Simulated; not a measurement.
Computed results, one entry a study.

```xyz
6
Lattice="4.100 0.000 0.000 -2.050 3.551 0.000 0.000 0.000 28.214" Properties=species:S:1:pos:R:3 subject="1T-SbSeI bilayer (AA) in a perpendicular field" method="plane-wave DFT, PBE-D3(BJ), built-in PAW (and 3 further levels or steps)" program="unnamed code" settings_of_one_run="cutoff 420 eV, 12×12×1 k-mesh, smearing width 0.02585 eV, 2 layers, stack 1T-SbSeI bilayer (AA)" cost="11 runs, 6.8 min in all on 4 threads of Intel Xeon 6975P-C (Granite Rapids), shared host (the runs of this entry)" notes="The program’s warnings: xc potential rough in thin density. Semilocal functionals give gaps that are too small, and excitons are not included. The field series itself is without spin-orbit coupling." gap_without_field="1.22 eV" ionisation_energy_upper_face="5.46 eV" electron_affinity_upper_face="4.24 eV" equivalent_conductor_thickness_atoms_held="11.6 Å" largest_split_over_2k_that_stays_linear_in_k_at_0_v_a="1.93 eV Å" largest_split_over_2k_that_stays_linear_in_k_at_0p2_v_a="1.68 eV Å"
I     2.050    1.184    9.000
Sb    0.000    0.000   11.115
Se    0.000    2.367   12.607
I     2.050    1.184   15.609
Sb    0.000    0.000   17.725
Se    0.000    2.367   19.214
```

[Logs are printed without paths, hosts, clocks, repeated set-up lines and the standing remarks that a program may print on its own settings, such as how far it seeks lower states.]

[Hosts, paths, dates, database ids (printed as entryN), source tags and the programs' standing remarks are cut or masked in the printed files.]

[Maps of the electrostatic potential energy from the program leave out the sawtooth potential of an applied field or a dipole correction, so their vacuum need not be flat; planar profiles and work functions include it.]
